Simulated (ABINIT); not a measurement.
# Quasiparticle gap of AlGaP2 (zincblende [001] superlattice) (P-4m2) in ABINIT, part 2 of 2

Wanted: ground state, empty states, screening and self-energy for AlGaP2 (zincblende [001] superlattice) (P-4m2).

ABINIT 10.8.3; LDA and many-body steps on it, plane waves. Known limits of the many-body steps: not at the basis limit; no spin-orbit coupling; coarse k mesh.

So far. Step 2 (Ground state): The gap is indirect, with the least direct gap 0.017 eV higher. Step 3 (Empty states on the mesh, 4×4×1 mesh, 249 bands): On this mesh the gap is 1.370 eV.

The structure was built from a prototype and need not be the compound's stable phase.

## 4. Screening, 4×4×1 mesh, 227 bands, screening to 130.6 eV

The RPA dielectric matrix is built and inverted for each q.

This step: RPA screening on LDA, plane waves, norm-conserving pseudopotentials.

Contents of run.abi:

```
acell 3*1.0 Angstrom
rprim 
  3.830688026616 0.000000000000 0.000000000000
  0.000000000000 3.830688026616 0.000000000000
  0.000000000000 0.000000000000 10.811721954757
ntypat 3
znucl 31 15 13
natom 8
typat 1 2 1 2 3 2 3 2
xred 
  -0.000000000000 0.000000000000 0.063441387724
  0.500000000000 0.000000000000 0.187500000000
  0.500000000000 0.500000000000 0.311558612276
  -0.000000000000 0.500000000000 0.436103697688
  -0.000000000000 0.000000000000 0.561612115220
  0.500000000000 0.000000000000 0.687500000000
  0.500000000000 0.500000000000 0.813387884780
  -0.000000000000 0.500000000000 0.938896302312
pp_dirpath "pseudos"
pseudos "Ga.upf, P.upf, Al.upf"
ecut 45
ngkpt 4 4 1
nshiftk 1
shiftk 0 0 0
kptopt 1
chksymbreak 0
istwfk *1
occopt 1
irdwfk 1
optdriver 3
nband 227
ecuteps 4.8
inclvkb 2
awtr 1
symchi 1
indata_prefix "in"
outdata_prefix "out"
tmpdata_prefix "tmp"
```

Run with:

```bash
OMP_NUM_THREADS=1 mpirun -n 8 abinit run.abi > log
```

Numbers of over 12 decimals in the logs are rounded to 6 here.

Output:

```text
.Version 10.8.3 of ABINIT. v10.8.2 released Aug 2026.

 Symmetries : space group P-4 m 2 (#115); Bravais tP (primitive tetrag.)
[... echo of the input left out ...]
== DATASET  1 ==================================================================
-   mpi_nproc: 8, omp_nthreads: 1 (-1 if OMP is not activated)

--- !DatasetInfo
iteration_state: {dtset: 1, }
dimensions: {natom: 8, nkpt: 6, mband: 227, nsppol: 1, nspinor: 1, nspden: 1, mpw: 15521, }
cutoff_energies: {ecut:  45.0, pawecutdg:  -1.0, }
electrons: {nelect:   6.80000000E+01, charge:   0.00000000E+00, occopt:   1.00000000E+00, tsmear:   1.00000000E-02, }

 SCREENING: Calculation of the susceptibility and dielectric matrices

 Based on a program developped by R.W. Godby, V. Olevano, G. Onida, and L. Reining.
 Incorporated in ABINIT by V. Olevano, G.-M. Rignanese, and M. Torrent.
.Using double precision arithmetic ; gwpc =  8

[... cell and pseudopotentials left out ...]
--------------------------------------------------------------------------------

 ==== K-mesh for the wavefunctions ====
 Number of points in the irreducible wedge :     6
[... list of points left out ...]
 Together with  8 symmetry operations and time-reversal symmetry
 yields    16 points in the full Brillouin Zone.

 ==== Q-mesh for the screening function ====
 Number of points in the irreducible wedge :     6
[... list of points left out ...]
 Together with  8 symmetry operations and time-reversal symmetry
 yields    16 points in the full Brillouin Zone.

 setmesh: FFT mesh size selected  =    40x   40x   96
          total number of points  =       153600

 vcoul_init : cutoff-mode = AUXILIARY_FUNCTION
 q-points for optical limit:   1
     1)      0.000010    0.000020    0.000030

- screening: taking advantage of time-reversal symmetry
- Maximum band index for partially occupied states nbvw = 34
- Remaining bands to be divided among processors   nbcw = 193
- Number of bands treated by each node ~24

 Number of electrons calculated from density =   68.0000; Expected =   68.0000
 average of density, n =  0.063513
 r_s =    1.5548
 omega_plasma =   24.3101 [eV]

 calculating chi0 at frequencies [eV] :
  1    0.000000E+00    0.000000E+00
  2    0.000000E+00    2.431014E+01

--------------------------------------------------------------------------------
  q-point number  1        q = ( 0.000000, 0.000000, 0.000000) [r.l.u.]
--------------------------------------------------------------------------------
[... chi0 elements left out ...]
 For q-point:  0.000010 0.000020 0.000030
  dielectric constant =  11.7780
  dielectric constant without local fields =  13.1564

  Average fulfillment of the sum rule on Im[epsilon] for q-point    1 :     48.98  [%]
[... wings left out ...]
  q-point number  2        q = ( 0.250000, 0.000000, 0.000000) [r.l.u.]
--------------------------------------------------------------------------------
[... chi0 elements left out ...]
  Average fulfillment of the sum rule on Im[epsilon] for q-point    2 :     50.20  [%]

 [... 4 further q-points ...]
```

It took 7.6 min on 8 MPI ranks of Arm Neoverse N1, shared host; peak memory 9 GiB; 61 min of CPU time.

This step gave:

| Item | Value |
| --- | --- |
| ε∞ with local fields, on this mesh, along the program's q direction | 11.78 |
| the same without local fields | 13.16 |
| plasma frequency | 24.31 eV |
| plane waves in the screening matrix | 529 |

Local fields lower ε∞ by 10 %. On a Γ-centred mesh this coarse the value itself is usually too large, while a short band sum pulls it down.

## 5. Self-energy, 4×4×1 mesh, 227 bands, screening to 130.6 eV

The self-energy is evaluated for the states that the input lists, and the levels follow from it, in one-shot runs by the linearised quasiparticle equation.

This step: G0W0 on LDA, plane waves, norm-conserving pseudopotentials.

Changes to run.abi since step 4:

```diff
@@ -29,8 +29,17 @@
 irdwfk 1
-optdriver 3
+optdriver 4
 nband 227
+gwcalctyp 0
+ecutsigx 45
+symsigma 1
+nkptgw 2
+kptgw 
+  0.0000000000 0.0000000000 0.0000000000
+  0.5000000000 0.5000000000 0.0000000000
+bdgw 
+  33 36
+  33 36
 ecuteps 4.8
-inclvkb 2
-awtr 1
-symchi 1
+irdscr 1
+ppmodel 1
 indata_prefix "in"
```

Output:

```text
.Version 10.8.3 of ABINIT. v10.8.2 released Aug 2026.

 Symmetries : space group P-4 m 2 (#115); Bravais tP (primitive tetrag.)
[... echo of the input left out ...]
== DATASET  1 ==================================================================
-   mpi_nproc: 8, omp_nthreads: 1 (-1 if OMP is not activated)

--- !DatasetInfo
iteration_state: {dtset: 1, }
dimensions: {natom: 8, nkpt: 6, mband: 227, nsppol: 1, nspinor: 1, nspden: 1, mpw: 15521, }
cutoff_energies: {ecut:  45.0, pawecutdg:  -1.0, }
electrons: {nelect:   6.80000000E+01, charge:   0.00000000E+00, occopt:   1.00000000E+00, tsmear:   1.00000000E-02, }

 SIGMA: Calculation of the GW corrections

 Based on a program developped by R.W. Godby, V. Olevano, G. Onida, and L. Reining.
 Incorporated in ABINIT by V. Olevano, G.-M. Rignanese, and M. Torrent.
.Using double precision arithmetic ; gwpc =  8

[... cell and pseudopotentials left out ...]
--------------------------------------------------------------------------------

 ==== K-mesh for the wavefunctions ====
 Number of points in the irreducible wedge :     6
[... list of points left out ...]
 Together with  8 symmetry operations and time-reversal symmetry
 yields    16 points in the full Brillouin Zone.

 ==== Q-mesh for screening function ====
 Number of points in the irreducible wedge :     6
[... list of points left out ...]
 Together with  8 symmetry operations and time-reversal symmetry
 yields    16 points in the full Brillouin Zone.

 vcoul_init : cutoff-mode = AUXILIARY_FUNCTION
 q-points for optical limit:   1
     1)      0.000010    0.000020    0.000030
 setmesh: FFT mesh size selected  =    48x   48x  128
          total number of points  =       294912

 Number of electrons calculated from density =   68.0000; Expected =   68.0000
 average of density, n =  0.063513
 r_s =    1.5548
 omega_plasma =   24.3101 [eV]

 === KS Band Gaps ===
  >>>> For spin  1
   Minimum direct gap =   1.3873 [eV], located at k-point      :   0.0000  0.0000  0.0000
   Fundamental gap    =   1.3699 [eV], Top of valence bands at :   0.0000  0.0000  0.0000
                                       Bottom of conduction at :   0.5000  0.5000  0.0000
 SIGMA fundamental parameters:
 PLASMON POLE MODEL  1
 number of plane-waves for SigmaX                15521
 number of plane-waves for SigmaC and W            529
 number of plane-waves for wavefunctions         15521
 number of bands                                   227
 number of independent spin polarizations            1
 number of spinorial components                      1
 number of k-points in IBZ                           6
 number of q-points in IBZ                           6
 number of symmetry operations                       8
 number of k-points in BZ                           16
 number of q-points in BZ                           16
 number of frequencies for dSigma/dE                 9
 frequency step for dSigma/dE [eV]                0.25
 number of omega for Sigma on real axis              0
 max omega for Sigma on real axis  [eV]           0.00
 zcut for avoiding poles [eV]                     0.10

 EPSILON^-1 parameters (SCR file):
 dimension of the eps^-1 matrix on file            529
 dimension of the eps^-1 matrix used               529
 number of plane-waves for wavefunctions         15521
 number of bands                                   227
 number of q-points in IBZ                           6
 number of frequencies                               2
 number of real frequencies                          1
 number of imag frequencies                          1

 matrix elements of self-energy operator (all in [eV])

 Perturbative Calculation

--- !SelfEnergy_ee
iteration_state: {dtset: 1, }
kpoint     : [   0.000,    0.000,    0.000, ]
spin       : 1
KS_gap     :    1.387
QP_gap     :    2.153
Delta_QP_KS:    0.766
data: !SigmaeeData |
     Band     E0 <VxcDFT>   SigX SigC(E0)      Z dSigC/dE  Sig(E)    E-E0       E
       33   4.829 -12.652 -14.729   1.464   0.774  -0.291 -13.127  -0.475   4.354
       34   4.829 -12.652 -14.729   1.464   0.774  -0.291 -13.127  -0.475   4.354
       35   6.216  -9.224  -5.205  -3.656   0.800  -0.251  -8.933   0.290   6.507
       36   6.706 -10.703  -6.440  -3.648   0.795  -0.258 -10.214   0.488   7.195

--- !SelfEnergy_ee
iteration_state: {dtset: 1, }
kpoint     : [   0.500,    0.500,    0.000, ]
spin       : 1
KS_gap     :    3.850
QP_gap     :    4.697
Delta_QP_KS:    0.848
data: !SigmaeeData |
     Band     E0 <VxcDFT>   SigX SigC(E0)      Z dSigC/dE  Sig(E)    E-E0       E
       33   2.349 -11.437 -14.336   2.173   0.765  -0.308 -11.992  -0.556   1.793
       34   2.349 -11.437 -14.336   2.173   0.765  -0.308 -11.992  -0.556   1.793
       35   6.199  -9.232  -5.271  -3.596   0.800  -0.250  -8.940   0.292   6.491
       36   6.246  -9.319  -5.351  -3.603   0.800  -0.250  -9.027   0.292   6.538

== END DATASET(S) ==============================================================
================================================================================

 -outvars: echo values of variables after computation  --------
           etotal      0.0000000000E+00
            nband         227
             nkpt           6
          spgroup         115
 [... the other variables as echoed above ...]

 Calculation completed.
```

Wall time 47 s (8 MPI ranks); peak memory 5.5 GiB; 6.2 min of CPU time.

Numbers from this step:

- G0W0 gap on the points computed: 2.137 eV
- starting gap on the mesh: 1.370 eV
- k of the valence top: 0, 0, 0
- k of the conduction bottom: 0.5, 0.5, 0
- Z at the valence top: 0.774
- Z at the conduction bottom: 0.8
- least direct G0W0 gap on the computed points: 2.153 eV

The gap on the mesh goes from 1.37 eV to 2.14 eV, a correction of +0.77 eV.

Limits: finite bands, cutoff and mesh; no spin-orbit coupling; coarse k mesh. v1 is the top filled band, c1 the lowest empty one. Levels before and after the correction, in eV, zero at the valence-band top of each column:

```tsv
	conduction bottom	valence top
Kohn-Sham	1.37	0.00
G0W0	2.14	0.00
```

```tsv
	level	energy (eV)
Kohn-Sham	Γ v2-v1	0.000
Kohn-Sham	Γ c1	1.387
Kohn-Sham	Γ c2	1.877
Kohn-Sham	(0.5 0.5 0) v2-v1	-2.480
Kohn-Sham	(0.5 0.5 0) c1	1.370
Kohn-Sham	(0.5 0.5 0) c2	1.417
G0W0	Γ v2-v1	0.000
G0W0	Γ c1	2.153
G0W0	Γ c2	2.841
G0W0	(0.5 0.5 0) v2-v1	-2.561
G0W0	(0.5 0.5 0) c1	2.137
G0W0	(0.5 0.5 0) c2	2.184
```

## 6. Where the time went

Times are wall times on the hardware named with each run, good to a factor of about two.

```tsv
step	time	share	memory (GiB)
ground state	2.3 min	13 %	1.1
empty states on the mesh	6.6 min	38 %	0.99
screening	7.6 min	44 %	9
self-energy	47 s	5 %	5.5
```

## 7. What came out

```yaml
lda_gap: 1.37 eV, indirect (only 17 meV under the direct gap)
g0w0_gap_on_the_mesh: 2.14 eV
gw_settings: 4×4×1 mesh, 227 bands, screening to 130.6 eV, Godby-Needs plasmon pole
known_limits: not at the basis limit; no spin-orbit coupling; coarse k mesh
```

**Reading.** G0W0 moves the gap on the mesh from 1.37 eV to 2.14 eV (+0.77 eV), with Z of 0.77 and 0.80 at the edges. Local fields lower the RPA ε∞ on this mesh from 13.16 to 11.78; a Γ-centred mesh this coarse tends to raise both, most where the direct gap is narrow, while a short band sum lowers them. Only 2 of the mesh's irreducible points were corrected, so a valley elsewhere could overtake. Bands and cutoff are finite, so the gap is not at the basis limit. The miss can reach some tenths of an eV and take either sign; the mesh is an error of its own. In the G0W0 run levels were corrected at 2 k points alone, so a gap called «on the mesh» is the least over those, and an edge elsewhere would be missed. The 4×4×1 mesh is coarse for this cell, which bears on the long-range parts of exchange and screening. The many-body steps are scalar-relativistic: spin-orbit coupling is not in them.

[Paths, hosts, dates, memory and timing lines, banners, echoed tables and standing remarks are left out of the program output.]

[Logs are printed without paths, hosts, clocks, repeated set-up lines and the standing remarks that a program may print on its own settings, such as how far it seeks lower states.]

[Runs of the session that timed out or met a known fault of the program may be left out.]

[Hosts, paths, dates, database ids (printed as entryN), source tags and the programs' standing remarks are cut or masked in the printed files.]

[G0W0 gaps are taken among the corrected bands and points alone; a level outside them can change the order at an edge.]

[Where the unnamed code stands beside ABINIT at settings called matched, ABINIT's density can come from a denser mesh and the files from another edition; pairs whose starting gaps differed by over 0.03 eV were left out, so agreement reads better than it is.]
